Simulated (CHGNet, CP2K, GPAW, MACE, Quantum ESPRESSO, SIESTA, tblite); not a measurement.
# CP2K runs on Σ5 (001) twist boundary in Ge (77 atoms)

Aim: run Σ5 (001) twist boundary in Ge (77 atoms) in CP2K and see how near its forces come to a plane-wave reference.

Method: the method is named at each step, in CP2K 2026.2.

### Step 1. The starting structure

The cell holds 77 atoms: 77 Ge. Its edges and angles: a = 8.946 Å, b = 8.946 Å, c = 22.565 Å, α = 90.0°, β = 90.0°, γ = 90.0°. It derives from Ge (diamond-structure). Diamond-structure Ge (a = 5.658 Å); two grains turned against each other by 36.87 deg about [001]; 1 x 1 coincidence cells, 2 lattice periods a grain, two boundaries a cell, upper grain shifted by [0.031, 0.71] of the boundary cell and opened by 0.2 Å, one atom of each pair nearer than 2.009 Å removed; minimised with a classical potential (one cell length free). Then every atom was moved at random, 0.02 Å r.m.s. a Cartesian component. Regions: lower grain, 40 atoms (40 Ge); upper grain, 37 atoms (37 Ge). The structure's axis is c.

The yardstick, on the same geometry:

- method: Kohn-Sham DFT, PBE, SSSP efficiency 1.3.0 pseudopotentials, plane waves (Quantum ESPRESSO 7.5); sssp-pbe-1.3.0-efficiency, cutoffs 45/360 Ry, Γ point
- r.m.s. force component: 0.4065 eV/Å
- longest force: 1.733 eV/Å
- pressure: 5.283 GPa
- time: 8.2 min on 4 MPI ranks of Arm Neoverse V1, shared host
- CPU time: 33 min

### Step 2. PBE, DZVP-UZH, 350/50 Ry, diagonalisation

Method: Kohn-Sham DFT, PBE, GTH-PBE pseudopotentials, Gaussian and plane waves, DZVP-MOLOPT (UZH set), diagonalisation.

Contents of input.inp:

```
&GLOBAL
  PROJECT cell
  RUN_TYPE ENERGY_FORCE
  PRINT_LEVEL LOW
&END GLOBAL
&FORCE_EVAL
  METHOD QS
  STRESS_TENSOR ANALYTICAL
  &DFT
    BASIS_SET_FILE_NAME BASIS_MOLOPT_UZH
    POTENTIAL_FILE_NAME POTENTIAL_UZH
    &MGRID
      CUTOFF 350
      REL_CUTOFF 50
    &END MGRID
    &QS
      EPS_DEFAULT 1.0E-12
    &END QS
    &SCF
      SCF_GUESS ATOMIC
      EPS_SCF 5.0E-06
      MAX_SCF 200
      ADDED_MOS 34
      &DIAGONALIZATION
        ALGORITHM STANDARD
      &END DIAGONALIZATION
      &SMEAR ON
        METHOD FERMI_DIRAC
        ELECTRONIC_TEMPERATURE [K] 580
      &END SMEAR
      &MIXING
        METHOD BROYDEN_MIXING
        ALPHA 0.15
        NBROYDEN 12
      &END MIXING
      &PRINT
        &RESTART OFF
        &END RESTART
      &END PRINT
    &END SCF
    &XC
      &XC_FUNCTIONAL PBE
      &END XC_FUNCTIONAL
    &END XC
    &PRINT
      &MULLIKEN ON
      &END MULLIKEN
      &HIRSHFELD ON
        SHAPE_FUNCTION DENSITY
      &END HIRSHFELD
      &MO ON
        EIGENVALUES T
        OCCUPATION_NUMBERS T
        MO_INDEX_RANGE 143 166
        &EACH
          QS_SCF 0
        &END EACH
        ADD_LAST NUMERIC
      &END MO
    &END PRINT
  &END DFT
  &SUBSYS
    &CELL
      A 8.94608 0.00000 0.00000
      B 0.00000 8.94608 0.00000
      C 0.00000 0.00000 22.56460
    &END CELL
    &TOPOLOGY
      COORD_FILE_NAME structure.xyz
      COORD_FILE_FORMAT XYZ
    &END TOPOLOGY
    &KIND Ge
      BASIS_SET DZVP-MOLOPT-PBE-GTH-q4
      POTENTIAL GTH-PBE-q4
    &END KIND
  &END SUBSYS
  &PRINT
    &FORCES ON
    &END FORCES
    &STRESS_TENSOR ON
    &END STRESS_TENSOR
  &END PRINT
&END FORCE_EVAL
```

Contents of structure.xyz:

```xyz
77

Ge 8.91110 8.80357 0.27754
Ge 1.70602 0.81481 1.67497
Ge 3.40094 1.74386 0.31590
Ge 5.27890 2.59231 1.59103
Ge 7.26806 3.19295 0.24979
Ge 8.86064 4.42473 1.58629
Ge 6.17467 0.87582 3.02727
Ge 7.92605 1.77141 4.43575
Ge 1.75692 5.33839 0.22519
Ge 3.54918 6.28355 1.53755
Ge 5.32417 7.38096 0.10786
Ge 7.05175 8.06981 1.69144
Ge 0.76713 2.64231 2.99951
Ge 2.57602 3.55562 4.33443
Ge 4.39995 4.44262 2.96995
Ge 6.15392 5.34743 4.36399
Ge 7.93034 6.20697 3.00470
Ge 0.78403 7.12940 4.37482
Ge 8.81663 8.91253 5.75668
Ge 1.66719 0.86974 7.18231
Ge 3.45104 1.72096 5.77541
Ge 5.21038 2.62219 7.09070
Ge 6.98939 3.50203 5.76661
Ge 8.78738 4.45005 7.12364
Ge 6.05873 0.90731 8.55559
Ge 7.83703 1.80120 9.97197
Ge 2.57549 7.96792 2.99365
Ge 4.39056 8.90564 4.37573
Ge 1.68151 5.32739 5.74675
Ge 3.44594 6.27970 7.11101
Ge 5.25403 7.14273 5.76458
Ge 7.00084 7.99842 7.20420
Ge 0.71372 2.64849 8.49963
Ge 2.47332 3.73991 9.85306
Ge 4.30423 4.45533 8.37982
Ge 6.05023 5.16019 9.91962
Ge 7.82997 6.19919 8.54905
Ge 0.69135 7.08369 9.94806
Ge 2.56162 8.01095 8.53574
Ge 4.16816 0.06888 10.00650
Ge 5.78373 8.12644 11.57429
Ge 6.70419 1.00903 12.90537
Ge 8.47024 4.58290 12.97307
Ge 8.48670 0.13580 14.31092
Ge 0.40740 1.91545 15.68736
Ge 1.42851 8.22995 12.87017
Ge 2.41687 1.06235 11.49328
Ge 3.23123 2.78357 12.91575
Ge 4.17701 4.58728 11.55375
Ge 4.94155 6.41255 12.95298
Ge 3.13328 7.29275 14.29896
Ge 3.95891 0.13491 15.67901
Ge 4.91256 1.91714 14.30866
Ge 5.77461 3.72255 15.69661
Ge 6.68558 5.50739 14.28204
Ge 7.60891 7.25849 15.70767
[... 17 atom lines left out ...]
Ge 5.69633 3.80575 21.09790
Ge 6.65731 5.56339 19.72281
Ge 7.47347 7.32201 21.26443
Ge 1.16487 3.53764 19.91755
```

The run is started by

```bash
> OMP_NUM_THREADS=2 cp2k.psmp -i input.inp > output.txt
```

Numbers of over 12 decimals in the logs are rounded to 6 here.

The program printed:

```text
CP2K| version string:                                       CP2K version 2026.2
 CP2K| Input file name                                                 input.inp
 GLOBAL| Basis set file name                                    BASIS_MOLOPT_UZH
 GLOBAL| Potential file name                                       POTENTIAL_UZH
 GLOBAL| Run type                                                   ENERGY_FORCE
 GLOBAL| Total number of message passing processes                             1
 GLOBAL| Number of threads for this process                                    2
 TOTAL NUMBERS AND MAXIMUM NUMBERS
  Total number of            - Atomic kinds:                                   1
                             - Atoms:                                         77
                             - Shell sets:                                    77
                             - Shells:                                       385
                             - Primitive Cartesian functions:                308
                             - Cartesian basis functions:                   1078
                             - Spherical basis functions:                   1001
  Maximum angular momentum of the orbital basis functions:                     2
 SCF PARAMETERS         Density guess:                                    ATOMIC
                        max_scf:                                             200
                        eps_scf:                                        5.00E-06
                        added MOs                                        34    0
                        Mixing method:                            BROYDEN_MIXING
                                                charge density mixing in g-space
                        Smear method:                                FERMI_DIRAC
                        Electronic temperature [K]:                        580.0
                        Electronic temperature [a.u.]:                  1.84E-03
                        Accuracy threshold:                             1.00E-10
 Extrapolation method: initial_guess
 Number of electrons:                                                        308
 Number of occupied orbitals:                                                154
 Number of molecular orbitals:                                               188
 Number of orbital functions:                                               1001
 Number of independent orbital functions:                                   1001
 SCF WAVEFUNCTION OPTIMIZATION
  Step     Update method      Convergence         Total energy    Change
     1 NoMix/Diag. 0.15E+00     0.43259400      -306.6296130053 -3.07E+02
     2 Broy./Diag. 0.15E+00     0.03553797      -299.4713917304  7.16E+00
     3 Broy./Diag. 0.15E+00     0.13491855      -300.3973541921 -9.26E-01
     4 Broy./Diag. 0.15E+00     0.10443080      -301.8526006629 -1.46E+00
[...]
17 Broy./Diag. 0.15E+00     0.00000661      -301.8362226659 -2.32E-04
    18 Broy./Diag. 0.15E+00     0.00000331      -301.8362904315 -6.78E-05
  *** SCF run converged in    18 steps ***
  Electronic density on regular grids:       -308.0000000000        0.0000000000
  Core density on regular grids:              307.9999999989       -0.0000000011
  Total charge density on r-space grids:       -0.0000000011
  Total charge density g-space grids:          -0.0000000011
  Overlap energy of the core charge distribution:               9.92179e-07
  Self energy of the core charge distribution:               -643.066224
  Core Hamiltonian energy:                                    152.894814
  Hartree energy:                                             278.419266
  Exchange-correlation energy:                                -90.074226
  Electronic entropic energy:                                  -0.00992206
  Fermi energy:                                                 0.153629
  Total energy:                                              -301.836290
  Total energy (extrapolated to T->0):                       -301.831329
 MO| EIGENVALUES AND OCCUPATION NUMBERS
 MO|
 MO|  Index      Eigenvalue [a.u.]        Eigenvalue [eV]             Occupation
 MO|    143               0.115247               3.136020               2.000000
 MO|    144               0.118363               3.220821               2.000000
 MO|    145               0.120719               3.284928               2.000000
[...]
MO|    165               0.182197               4.957840               0.000000
 MO|    166               0.182626               4.969498               0.000000
 MO| Sum:                                                             308.000000
 MO| E(Fermi):            0.153629 a.u.          4.180449 eV
 !-----------------------------------------------------------------------------!
                     Mulliken Population Analysis
 #  Atom  Element  Kind  Atomic population                           Net charge
       1     Ge       1          4.008938                             -0.008938
       2     Ge       1          4.047087                             -0.047087
       3     Ge       1          3.991584                              0.008416
[...]
76     Ge       1          3.925718                              0.074282
      77     Ge       1          3.868794                              0.131206
 # Total charge                            308.000000                  0.000000
 !-----------------------------------------------------------------------------!
 !-----------------------------------------------------------------------------!
                           Hirshfeld Charges
  #Atom  Element  Kind  Ref Charge     Population                    Net charge
      1       Ge     1       4.000          4.013                        -0.013
      2       Ge     1       4.000          4.023                        -0.023
      3       Ge     1       4.000          4.020                        -0.020
[...]
76       Ge     1       4.000          3.971                         0.029
     77       Ge     1       4.000          3.966                         0.034
  Total Charge                                                           -0.000
 !-----------------------------------------------------------------------------!
 ENERGY| Total FORCE_EVAL ( QS ) energy [hartree]           -301.836309
 FORCES| Atomic forces [hartree/bohr]
 FORCES|   Atom     x               y               z               |f|
 FORCES|      1  1.39245643E-02 -8.97030748E-03  2.31790251E-03   1.67252079E-02
 FORCES|      2 -4.35750738E-03 -1.31116513E-03  6.56286264E-03   7.98612488E-03
 FORCES|      3 -8.87197016E-03  1.81323186E-02 -1.24099711E-02   2.36959957E-02
[...]
FORCES|     76  2.76943959E-03 -2.05329405E-02 -3.94361344E-03   2.10908400E-02
 FORCES|     77  7.95439339E-03  1.39870691E-02  2.46852179E-02   2.94664293E-02
 FORCES| Sum     5.96895090E-08 -1.85167426E-07 -1.14777248E-06
 FORCES| Total atomic force                                       1.16414410E-06
 STRESS| Analytical stress tensor [bar]
 STRESS|                        x                   y                   z
 STRESS|      x        6.07728457502E+04   1.64427274208E+03   9.22422842864E+03
 STRESS|      y        1.64427274208E+03   5.37016449590E+04  -3.48075092992E+03
 STRESS|      z        9.22422842864E+03  -3.48075092992E+03   6.58104458245E+04
 STRESS| 1/3 Trace                                             6.00949788446E+04
```

Banners, paths, timers and routine set-up lines are dropped from the logs unmarked, and long logs keep their key lines alone; longer cuts are marked.

Compared with the plane-wave run:

```
r.m.s. force component                  : 0.4165 eV/Å
r.m.s. difference of force components   : 20.18 meV/Å
longest difference of force vectors     : 98.87 meV/Å
force difference over r.m.s. force      : 4.966 %
slope of forces against the reference's : 1.024
correlation of force components         : 0.9991
pressure                                : 6.01 GPa
pressure difference                     : 0.7265 GPa
```

The surroundings of Ge9, which bears the longest force, nearest first, numbered as they follow in the input and with coordinates relative to it.

| atom | x | y | z | distance (Å) | bonds | Hirshfeld charge (e) | Fx | Fy | Fz (eV/Å) |
| --- | --- | --- | --- | --- | --- | --- | --- | --- | --- |
| Ge9 | 0.00 | 0.00 | 0.00 | 0.00 | 2 | 0.04 | -0.43 | -0.50 | -1.66 |
| Ge10 | 1.79 | 0.95 | 1.31 | 2.41 | 4 | 0.00 | 0.28 | -0.26 | -0.20 |
| Ge6 | -1.84 | -0.91 | 1.36 | 2.47 | 4 | -0.02 | 0.27 | 0.58 | -0.10 |
| Ge77 | -0.59 | -1.80 | -2.87 | 3.44 | 3 | 0.03 | 0.41 | 0.72 | 1.27 |
| Ge71 | 1.36 | 2.01 | -2.98 | 3.84 | 3 | -0.01 | -0.10 | -0.47 | 1.06 |
| Ge1 | -1.79 | 3.47 | 0.05 | 3.90 | 4 | -0.01 | 0.72 | -0.46 | 0.12 |
| Ge27 | 0.82 | 2.63 | 2.77 | 3.90 | 4 | 0.00 | 0.60 | 0.26 | 0.32 |
| Ge15 | 2.64 | -0.90 | 2.74 | 3.91 | 4 | 0.01 | -0.02 | -0.02 | -0.45 |
| Ge3 | 1.64 | -3.59 | 0.09 | 3.95 | 3 | -0.02 | -0.46 | 0.93 | -0.64 |

Forces lie 5.0 % from the reference's.

### Step 3. PBE, TZVP-UZH, 350/50 Ry, diagonalisation

Method: Kohn-Sham DFT, PBE, GTH-PBE pseudopotentials, Gaussian and plane waves, TZVP-MOLOPT (UZH set), diagonalisation.

Changes to input.inp since step 2:

```diff
@@ -67,8 +67,31 @@
     &END CELL
-    &TOPOLOGY
-      COORD_FILE_NAME structure.xyz
-      COORD_FILE_FORMAT XYZ
-    &END TOPOLOGY
+    &COORD
+      Ge 8.91110 8.80357 0.27754
+      Ge 1.70602 0.81481 1.67497
+      Ge 3.40094 1.74386 0.31590
+      Ge 5.27890 2.59231 1.59103
+      Ge 7.26806 3.19295 0.24979
+      Ge 8.86064 4.42473 1.58629
+      Ge 6.17467 0.87582 3.02727
+      Ge 7.92605 1.77141 4.43575
+      Ge 1.75692 5.33839 0.22519
+      Ge 3.54918 6.28355 1.53755
+      Ge 5.32417 7.38096 0.10786
+      Ge 7.05175 8.06981 1.69144
+      Ge 0.76713 2.64231 2.99951
+      Ge 2.57602 3.55562 4.33443
+      Ge 4.39995 4.44262 2.96995
+      Ge 6.15392 5.34743 4.36399
+      Ge 7.93034 6.20697 3.00470
+      Ge 0.78403 7.12940 4.37482
+      Ge 8.81663 8.91253 5.75668
+      Ge 1.66719 0.86974 7.18231
+[... 53 atom lines left out ...]
+      Ge 5.69633 3.80575 21.09790
+      Ge 6.65731 5.56339 19.72281
+      Ge 7.47347 7.32201 21.26443
+      Ge 1.16487 3.53764 19.91755
+    &END COORD
     &KIND Ge
-      BASIS_SET DZVP-MOLOPT-PBE-GTH-q4
+      BASIS_SET TZVP-MOLOPT-PBE-GTH-q4
       POTENTIAL GTH-PBE-q4
```

The run is started by

```bash
> OMP_NUM_THREADS=1 mpirun -np 4 cp2k.psmp -i input.inp > output.txt
```

The program printed:

```text
CP2K| version string:                                       CP2K version 2026.2
 CP2K| Input file name                                                 input.inp
 GLOBAL| Basis set file name                                    BASIS_MOLOPT_UZH
 GLOBAL| Potential file name                                       POTENTIAL_UZH
 GLOBAL| Run type                                                   ENERGY_FORCE
 GLOBAL| Total number of message passing processes                             4
 GLOBAL| Number of threads for this process                                    1
[... lines left out ...]
                        Smear method:                                FERMI_DIRAC
[... lines left out ...]
 Number of electrons:                                                        308
[... lines left out ...]
  Step     Update method    Convergence         Total energy    Change
[... lines left out ...]
  *** SCF run converged in    18 steps ***
[... lines left out ...]
  Fermi energy:                                                 0.152314
  Total energy:                                              -301.938922
  Total energy (extrapolated to T->0):                       -301.933994
[... lines left out ...]
 MO| E(Fermi):            0.152314 a.u.          4.144661 eV
[... lines left out ...]
     77       Ge     1       4.000          3.965                         0.035
  Total Charge                                                           -0.000
 !-----------------------------------------------------------------------------!
 ENERGY| Total FORCE_EVAL ( QS ) energy [hartree]           -301.938943
 FORCES| Atomic forces [hartree/bohr]
 FORCES|   Atom     x               y               z               |f|
 FORCES|      1  1.41121895E-02 -8.99170473E-03  2.34807981E-03   1.68972816E-02
 FORCES|      2 -4.47898542E-03 -1.31913801E-03  6.71020034E-03   8.17485315E-03
 FORCES|      3 -8.85242167E-03  1.83503025E-02 -1.27659727E-02   2.40430661E-02
[...]
FORCES|     76  2.57946436E-03 -2.07287179E-02 -3.83231755E-03   2.12372324E-02
 FORCES|     77  7.97108873E-03  1.40563205E-02  2.48165323E-02   2.96138258E-02
 FORCES| Sum     2.69244137E-08 -2.58800184E-07 -1.04225969E-06
 FORCES| Total atomic force                                       1.07424751E-06
 STRESS| Analytical stress tensor [bar]
 STRESS|                        x                   y                   z
 STRESS|      x        5.92996646360E+04   1.70091331734E+03   9.18457785418E+03
 STRESS|      y        1.70091331734E+03   5.20695606413E+04  -3.41482974059E+03
 STRESS|      z        9.18457785418E+03  -3.41482974059E+03   6.43103022133E+04
 STRESS| 1/3 Trace                                             5.85598424969E+04
```

Numbers from this run, and their distance from the reference:

* r.m.s. force component: 0.4187 eV/Å
* r.m.s. difference of force components: 22.2 meV/Å
* longest difference of force vectors: 102.5 meV/Å
* force difference over r.m.s. force: 5.463 %
* slope of forces against the reference's: 1.029
* correlation of force components: 0.999
* pressure: 5.856 GPa
* pressure difference: 0.573 GPa

Against the first run (5.0 %), the force difference from the reference is 5.5 %, with 1309 basis functions against 1001: size alone doesn't set the difference here.

[end of part 1 of 4]

[Also dropped from logs without a mark: logging warnings of Python, and SIESTA's first energy breakdown and zero terms.]

[Logs are printed without paths, hosts, clocks, repeated set-up lines and the standing remarks that a program may print on its own settings, such as how far it seeks lower states.]

[Hosts, paths, dates, database ids (printed as entryN), source tags and the programs' standing remarks are cut or masked in the printed files.]
